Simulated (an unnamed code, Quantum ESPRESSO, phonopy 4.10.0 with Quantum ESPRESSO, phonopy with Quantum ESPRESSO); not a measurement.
# YHf (Pm-3m): converging finite-displacement phonons

Which setting is enough for the force constants of YHf (Pm-3m)?

Calculated with Quantum ESPRESSO 7.5; DFT LDA, scalar-relativistic, plane waves, JTH PAW pseudopotentials (first level).

This is a report of a sequence of runs, with most program output left out.

The structure was built from a prototype and need not be the compound's stable phase.

### 1. Starting point

Symmetry: Pm-3m, No. 221, cubic system. The conventional cell has a = 3.745 Å, b = 3.745 Å, c = 3.745 Å, α = 90.00°, β = 90.00°, γ = 90.00°. Nearest to Hf lie 8 Y at 3.24 Å. Nearest to Y lie 8 Hf at 3.24 Å. Farther neighbours are not listed.

### 2. A probe with smearing

A cheap run with smearing and empty bands tells whether the crystal has a gap, which sets the smearing width and the k meshes later on.

This step: DFT LDA, scalar-relativistic, plane waves, PAW; PAW set soft_1 (unnamed code).

The input, input.yaml:

```yaml
crystal:
  lattice:
    - [3.74526811, 0.0, 0.0]
    - [0.0, 3.74526811, 0.0]
    - [0.0, 0.0, 3.74526811]
  atoms:
    - { symbol: Hf, position: [0.0, 0.0, 0.0] }
    - { symbol: "Y", position: [0.5, 0.5, 0.5] }
kpoints:
  mp_grid: { grid: [6, 6, 6] }
hamiltonian:
  xc: lda
  pseudopotentials: { kind: paw, paw: { folder: soft_1 }, xc_functional: pbe }
scf:
  occupations: { method: gaussian, width: 0.1 }
output:
  forces: true
  stress: true
  eigenvalues: true
```

On the command line:

```console
$ dft run input.yaml --threads 2 --pin off --max-ram 5120MiB --backend cpu --events-out ev --progress --plain --runs-dir out
```

It took 1.1 s on 2 threads of Arm Neoverse V1, shared host; peak memory 0.31 GiB.

Worked out from the results:

```
pressure          : -4.849 GPa
volume per atom   : 26.27 Å³
gap on the k-mesh : 0 eV
```

No gap opens on this mesh, so smearing is kept; the start stands at -4.8 GPa.

### 3. Relaxing the cell, Quantum ESPRESSO LDA

A level has its own equilibrium cell, which is sought here. Plane waves with JTH PAW potentials: the basis doesn't move with the atoms and converges with the cutoff.

This step: DFT LDA, scalar-relativistic, plane waves, JTH PAW pseudopotentials (Quantum ESPRESSO 7.5).

The input, relax.py:

```python
import os
import numpy as np
from ase.io import read, write
from ase.calculators.espresso import Espresso, EspressoProfile
from ase.constraints import FixSymmetry
from ase.optimize import BFGS
from ase.filters import FrechetCellFilter

def calculator(label):
    return Espresso(profile=EspressoProfile(command='mpirun -n 2 pw.x -nk 2', pseudo_dir=os.path.abspath('pseudo')), directory=label,
                    pseudopotentials={'Hf': 'Hf.upf', 'Y': 'Y.upf'}, kpts=(12, 12, 12),
                    input_data=dict(ecutwfc=70.0, ecutrho=350.0, occupations='smearing', smearing='fd', degauss=0.00735, conv_thr=1e-10,
                                    mixing_beta=0.7, electron_maxstep=200, tprnfor=True, tstress=True))

atoms = read('POSCAR')
atoms.set_constraint(FixSymmetry(atoms, symprec=1e-3))
atoms.calc = calculator('relax')
opt = BFGS(FrechetCellFilter(atoms), trajectory='relax.traj')
if not opt.run(fmax=0.002, steps=80):
    raise RuntimeError('relaxation not converged')
print('cell', atoms.cell.cellpar().round(4), 'volume per atom', round(atoms.get_volume() / len(atoms), 4))
```

The input, POSCAR:

```
Hf Y 
 1.0000000000000000
     3.7452681100000000    0.0000000000000000    0.0000000000000000
     0.0000000000000000    3.7452681100000000    0.0000000000000000
     0.0000000000000000    0.0000000000000000    3.7452681100000000
 Hf  Y  
   1   1
Direct
  0.0000000000000000  0.0000000000000000  0.0000000000000000
  0.5000000000000000  0.5000000000000000  0.5000000000000000
```

On the command line:

```console
$ python relax.py
```

The steps of the relaxation:

```
step  energy less that of the first step (eV)  volume (Å³)
   1                                   0.0000        52.53
   2                                  -0.0233        51.66
   3                                  -0.0620        48.39
   4                                  -0.0621        48.52
```

```
conventional cell, symmetrised  before  after  change
                         a (Å)   3.745  3.647  -2.6 %
                         b (Å)   3.745  3.647  -2.6 %
                         c (Å)   3.745  3.647  -2.6 %
              volume (Å³/atom)   26.27  24.26  -7.6 %
```

The relaxed structure:

```xyz
2
Lattice="3.6474 0.0000 0.0000 0.0000 3.6474 0.0000 0.0000 0.0000 3.6474" Properties=species:S:1:pos:R:3 pbc="T T T"
Hf    0.0000    0.0000    0.0000
Y     1.8237    1.8237    1.8237
```

Worked out from the results:

```yaml
volume_per_atom: 24.26 Å³
```

The cutoff is raised for this step, since the stress converges more slowly than the forces and a low one would shrink the cell.

### 4. Forces on displaced atoms, cutoff 52 Ry

At the zone centre all cells move alike, so single atoms of the unit cell are moved, by 0.02 Å along the few directions that symmetry leaves unlike.

The input, forces.py:

```python
import os
import numpy as np
from ase.io import read, write
from ase.calculators.espresso import Espresso, EspressoProfile
from glob import glob

def calculator(label):
    return Espresso(profile=EspressoProfile(command='mpirun -n 2 pw.x -nk 2', pseudo_dir=os.path.abspath('pseudo')), directory=label,
                    pseudopotentials={'Hf': 'Hf.upf', 'Y': 'Y.upf'}, kpts=(12, 12, 12),
                    input_data=dict(ecutwfc=52.0, ecutrho=260.0, occupations='smearing', smearing='fd', degauss=0.00735, conv_thr=1e-10,
                                    mixing_beta=0.7, electron_maxstep=200, tprnfor=True, tstress=False))

forces = []
for name in sorted(glob('POSCAR-*')):
    atoms = read(name, format='vasp')
    atoms.calc = calculator(name.replace('POSCAR', 'disp'))
    forces.append(atoms.get_forces())
    print(name, 'energy', round(atoms.get_potential_energy(), 6), 'eV  largest force', round(float(abs(forces[-1]).max()), 5), 'eV/A', flush=True)
np.save('forces.npy', np.array(forces))
```

The input, POSCAR:

```
Hf Y 
 1.0000000000000000
     3.6473776000000009    0.0000000000000000    0.0000000000000000
     0.0000000000000000    3.6473776000000009    0.0000000000000000
     0.0000000000000000    0.0000000000000000    3.6473776000000009
 Hf  Y  
   1   1
Direct
  0.0000000000000000  0.0000000000000000  0.0000000000000000
  0.5000000000000000  0.5000000000000000  0.5000000000000000
```

The input, displace.py:

```python
import phonopy
from phonopy.interface.calculator import read_crystal_structure, write_supercells_with_displacements

cell, info = read_crystal_structure('POSCAR', interface_mode='vasp')
ph = phonopy.Phonopy(cell, supercell_matrix=[1, 1, 1], primitive_matrix='P')
ph.generate_displacements(distance=0.02)
write_supercells_with_displacements('vasp', ph.supercell, ph.supercells_with_displacements)
ph.save('phonopy_disp.yaml')
print(len(ph.supercells_with_displacements), 'displaced supercells of', len(ph.supercell), 'atoms')
```

On the command line:

```console
$ python displace.py
$ python forces.py
```

The largest force component is 0.097 eV/Å. The forces are taken at 52 Ry, well under the cutoff of the relaxation, so they carry a larger basis error.

### 5. From forces to phonons, cutoff 52 Ry

Forces over shifts give the constants, symmetry fills in the rest, and the drift of the forces is removed so that the acoustic modes vanish at Γ.

The input, phonons.py:

```python
import numpy as np
import phonopy

ph = phonopy.load('phonopy_disp.yaml', produce_fc=False, is_nac=False)
f = np.load('forces.npy')
ph.forces = f - f.mean(axis=1, keepdims=True)
ph.produce_force_constants()
ph.symmetrize_force_constants()
ph.run_qpoints([[0, 0, 0]])
print('THz', np.round(ph.qpoints.frequencies[0], 3))
ph.set_irreps([0, 0, 0], degeneracy_tolerance=0.05)
ph.show_irreps()
```

On the command line:

```console
$ python phonons.py
```

Worked out from the results:

```yaml
highest_optical_zone_centre_mode_no_lo_to_term: 148.7 cm⁻¹
lowest_optical_zone_centre_mode: 148.7 cm⁻¹
```

No LO-TO term; unit eigenvectors of the mass-weighted matrix. The modes at Γ (shares of kinetic energy by element, %):

```
mode  frequency (cm⁻¹)  symmetry  Hf %  Y %
   1               0.0       T1u    67   33
   2               0.0       T1u    67   33
   3               0.0       T1u    67   33
   4             148.7       T1u    33   67
   5             148.7       T1u    33   67
   6             148.7       T1u    33   67
```

Displacements in mode 4 (148.7 cm⁻¹), the largest set to 1:
```
Hf1  0.00  0.00 -0.50
Y2   0.00  0.00  1.00
```

The lowest optical mode at Γ lies at 149 cm⁻¹.

### 6. Forces on displaced atoms, cutoff 16 Ry

The cutoff sets the plane-wave basis or, with atomic orbitals, the real-space grid on which the energy ripples as atoms move; second derivatives magnify both errors, so it is scanned.

forces.py, as its differences from that of step 4:

```diff
@@ -9,3 +9,3 @@
                     pseudopotentials={'Hf': 'Hf.upf', 'Y': 'Y.upf'}, kpts=(12, 12, 12),
-                    input_data=dict(ecutwfc=52.0, ecutrho=260.0, occupations='smearing', smearing='fd', degauss=0.00735, conv_thr=1e-10,
+                    input_data=dict(ecutwfc=16.0, ecutrho=80.0, occupations='smearing', smearing='fd', degauss=0.00735, conv_thr=1e-10,
                                     mixing_beta=0.7, electron_maxstep=200, tprnfor=True, tstress=False))
```

POSCAR is that of step 4.

displace.py is that of step 4.

On the command line:

```console
$ python displace.py
$ python forces.py
```

The largest force component is 0.098 eV/Å.

### 7. From forces to phonons, cutoff 16 Ry

phonons.py is that of step 5.

On the command line:

```console
$ python phonons.py
```

The highest optical mode goes from 148.7 cm⁻¹ in the first run to 149.8 cm⁻¹ in the same cell.

### 8. Side by side: Quantum ESPRESSO LDA JTH PAW 52 (own cell) and Quantum ESPRESSO LDA JTH PAW 16

Modes are matched by rank at each shared wavevector, so modes of unlike symmetry can be paired where their order differs.

Numbers from this step:

```
root-mean-square difference : 1.05 cm⁻¹
largest difference          : 1.05 cm⁻¹
```

Mode numbers are those of the first run; the acoustic modes at Γ are left out. Frequencies side by side, by row:

```
q (reciprocal lattice)  mode  Quantum ESPRESSO LDA JTH PAW 52 (own cell) (cm⁻¹)  Quantum ESPRESSO LDA JTH PAW 16 (cm⁻¹)
                 0 0 0     4                                              148.7                                   149.8
                 0 0 0     5                                              148.7                                   149.8
                 0 0 0     6                                              148.7                                   149.8
```

The largest difference on the solved modes is 1.05 cm⁻¹, 0.71 % of the first level's highest frequency.

### 9. Forces on displaced atoms, cutoff 24 Ry

forces.py, as its differences from that of step 6:

```diff
@@ -9,3 +9,3 @@
                     pseudopotentials={'Hf': 'Hf.upf', 'Y': 'Y.upf'}, kpts=(12, 12, 12),
-                    input_data=dict(ecutwfc=16.0, ecutrho=80.0, occupations='smearing', smearing='fd', degauss=0.00735, conv_thr=1e-10,
+                    input_data=dict(ecutwfc=24.0, ecutrho=120.0, occupations='smearing', smearing='fd', degauss=0.00735, conv_thr=1e-10,
                                     mixing_beta=0.7, electron_maxstep=200, tprnfor=True, tstress=False))
```

POSCAR is that of step 6.

displace.py is that of step 6.

On the command line:

```console
$ python displace.py
$ python forces.py
```

The largest force component is 0.097 eV/Å.

### 10. From forces to phonons, cutoff 24 Ry

phonons.py is that of step 7.

On the command line:

```console
$ python phonons.py
```

The highest optical mode goes from 148.7 cm⁻¹ in the first run to 149.1 cm⁻¹ in the same cell.

### 11. Side by side: Quantum ESPRESSO LDA JTH PAW 52 (own cell) and Quantum ESPRESSO LDA JTH PAW 24

Modes are paired by rank here, not by symmetry.

Worked out from the results:

```
root-mean-square difference : 0.39 cm⁻¹
largest difference          : 0.39 cm⁻¹
```

Mode numbers are those of the first run; the acoustic modes at Γ are left out. Frequencies side by side, by row:

```
q (reciprocal lattice)  mode  Quantum ESPRESSO LDA JTH PAW 52 (own cell) (cm⁻¹)  Quantum ESPRESSO LDA JTH PAW 24 (cm⁻¹)
                 0 0 0     4                                              148.7                                   149.1
                 0 0 0     5                                              148.7                                   149.1
                 0 0 0     6                                              148.7                                   149.1
```

The largest difference on the solved modes is 0.39 cm⁻¹, 0.26 % of the first level's highest frequency.

### 12. Forces on displaced atoms, cutoff 32 Ry

forces.py, as its differences from that of step 9:

```diff
@@ -9,3 +9,3 @@
                     pseudopotentials={'Hf': 'Hf.upf', 'Y': 'Y.upf'}, kpts=(12, 12, 12),
-                    input_data=dict(ecutwfc=24.0, ecutrho=120.0, occupations='smearing', smearing='fd', degauss=0.00735, conv_thr=1e-10,
+                    input_data=dict(ecutwfc=32.0, ecutrho=160.0, occupations='smearing', smearing='fd', degauss=0.00735, conv_thr=1e-10,
                                     mixing_beta=0.7, electron_maxstep=200, tprnfor=True, tstress=False))
```

POSCAR is that of step 9.

displace.py is that of step 9.

On the command line:

```console
$ python displace.py
$ python forces.py
```

The largest force component is 0.097 eV/Å.

### 13. From forces to phonons, cutoff 32 Ry

phonons.py is that of step 10.

On the command line:

```console
$ python phonons.py
```

The highest optical mode goes from 148.7 cm⁻¹ in the first run to 148.9 cm⁻¹ in the same cell.

### 14. The two compared: Quantum ESPRESSO LDA JTH PAW 52 (own cell) and Quantum ESPRESSO LDA JTH PAW 32

Worked out from the results:

```yaml
root_mean_square_difference: 0.18 cm⁻¹
largest_difference: 0.18 cm⁻¹
```

Mode numbers are those of the first run; the acoustic modes at Γ are left out. Frequencies side by side, by row:

```
q (reciprocal lattice)  mode  Quantum ESPRESSO LDA JTH PAW 52 (own cell) (cm⁻¹)  Quantum ESPRESSO LDA JTH PAW 32 (cm⁻¹)
                 0 0 0     4                                              148.7                                   148.9
                 0 0 0     5                                              148.7                                   148.9
                 0 0 0     6                                              148.7                                   148.9
```

The largest difference on the solved modes is 0.18 cm⁻¹, 0.12 % of the first level's highest frequency.

### 15. Displaced cells, cutoff 40 Ry

forces.py, as its differences from that of step 12:

```diff
@@ -9,3 +9,3 @@
                     pseudopotentials={'Hf': 'Hf.upf', 'Y': 'Y.upf'}, kpts=(12, 12, 12),
-                    input_data=dict(ecutwfc=32.0, ecutrho=160.0, occupations='smearing', smearing='fd', degauss=0.00735, conv_thr=1e-10,
+                    input_data=dict(ecutwfc=40.0, ecutrho=200.0, occupations='smearing', smearing='fd', degauss=0.00735, conv_thr=1e-10,
                                     mixing_beta=0.7, electron_maxstep=200, tprnfor=True, tstress=False))
```

POSCAR is that of step 12.

displace.py is that of step 12.

On the command line:

```console
$ python displace.py
$ python forces.py
```

The largest force component is 0.096 eV/Å.

### 16. Force constants by phonopy, cutoff 40 Ry

phonons.py is that of step 13.

On the command line:

```console
$ python phonons.py
```

The highest optical mode goes from 148.7 cm⁻¹ in the first run to 148.7 cm⁻¹ in the same cell.

### 17. Side by side: Quantum ESPRESSO LDA JTH PAW 52 (own cell) and Quantum ESPRESSO LDA JTH PAW 40

Numbers from this step:

```yaml
root_mean_square_difference: 0.05 cm⁻¹
largest_difference: 0.05 cm⁻¹
```

Mode numbers are those of the first run; the acoustic modes at Γ are left out. Frequencies side by side, by row:

```
q (reciprocal lattice)  mode  Quantum ESPRESSO LDA JTH PAW 52 (own cell) (cm⁻¹)  Quantum ESPRESSO LDA JTH PAW 40 (cm⁻¹)
                 0 0 0     4                                              148.7                                   148.7
                 0 0 0     5                                              148.7                                   148.7
                 0 0 0     6                                              148.7                                   148.7
```

The largest difference on the solved modes is 0.05 cm⁻¹, 0.034 % of the first level's highest frequency.

### 18. The ladder

Results are set side by side.

Optical modes at the zone centre, no LO-TO term. Levels:

```
                                     level  volume (Å³/atom)  highest (cm⁻¹)  median (cm⁻¹)  lowest optical (cm⁻¹)  imaginary modes
Quantum ESPRESSO LDA JTH PAW 52 (own cell)             24.26           148.7          148.7                  148.7                0
           Quantum ESPRESSO LDA JTH PAW 16             24.26           149.8          149.8                  149.8                0
           Quantum ESPRESSO LDA JTH PAW 24             24.26           149.1          149.1                  149.1                0
           Quantum ESPRESSO LDA JTH PAW 32             24.26           148.9          148.9                  148.9                0
           Quantum ESPRESSO LDA JTH PAW 40             24.26           148.7          148.7                  148.7                0
```

The highest mode spans 148.7 to 149.8 cm⁻¹ over the rows.

### 19. Summary of results

```yaml
space_group_after_relaxation: Pm-3m
highest_and_lowest_optical_mode_quantum_espresso_lda_jth_paw_52_own_cell: 149 and 149 cm⁻¹
highest_and_lowest_optical_mode_quantum_espresso_lda_jth_paw_16: 150 and 150 cm⁻¹
highest_and_lowest_optical_mode_quantum_espresso_lda_jth_paw_24: 149 and 149 cm⁻¹
highest_and_lowest_optical_mode_quantum_espresso_lda_jth_paw_32: 149 and 149 cm⁻¹
highest_and_lowest_optical_mode_quantum_espresso_lda_jth_paw_40: 149 and 149 cm⁻¹
highest_optical_zone_centre_mode_no_lo_to_term_first_level: 148.7 cm⁻¹
```

What this shows: Of the settings tried, Quantum ESPRESSO LDA JTH PAW 24, Quantum ESPRESSO LDA JTH PAW 32 and Quantum ESPRESSO LDA JTH PAW 40 hold all modes within 1 cm⁻¹ of the first run, whose highest mode lies at 149 cm⁻¹. With Quantum ESPRESSO LDA the optical modes of YHf at the zone centre lie at 149 cm⁻¹, so it is stable at Γ. No row of the table has an imaginary mode at the zone centre; other wavevectors were not solved. Against the first run, Quantum ESPRESSO LDA JTH PAW 40 comes nearest (0.1 cm⁻¹ at most) and Quantum ESPRESSO LDA JTH PAW 16 is farthest (1.1 cm⁻¹). The first run is the reference of this series, not a converged limit; all members share its relaxed cell. These are harmonic frequencies at zero temperature: anharmonic shifts and linewidths and thermal expansion are left out. Spin-orbit coupling is left out, which can matter for the heavy elements here. In a metal the frequencies hang on the k mesh and the smearing, most of all near Kohn anomalies. The runs are without spin polarisation, although the cell has an odd electron count or an open d or f shell, so a magnetic state was not tested. The unnamed code's run uses PAW files made for PBE under another functional. The structure is a hypothetical one, built on a prototype.

[Host names and launcher messages were left out of these logs when they were recorded.]

[Logs are printed without paths, hosts, clocks, repeated set-up lines and the standing remarks that a program may print on its own settings, such as how far it seeks lower states.]

[Hosts, paths, dates, database ids (printed as entryN), source tags and the programs' standing remarks are cut or masked in the printed files.]
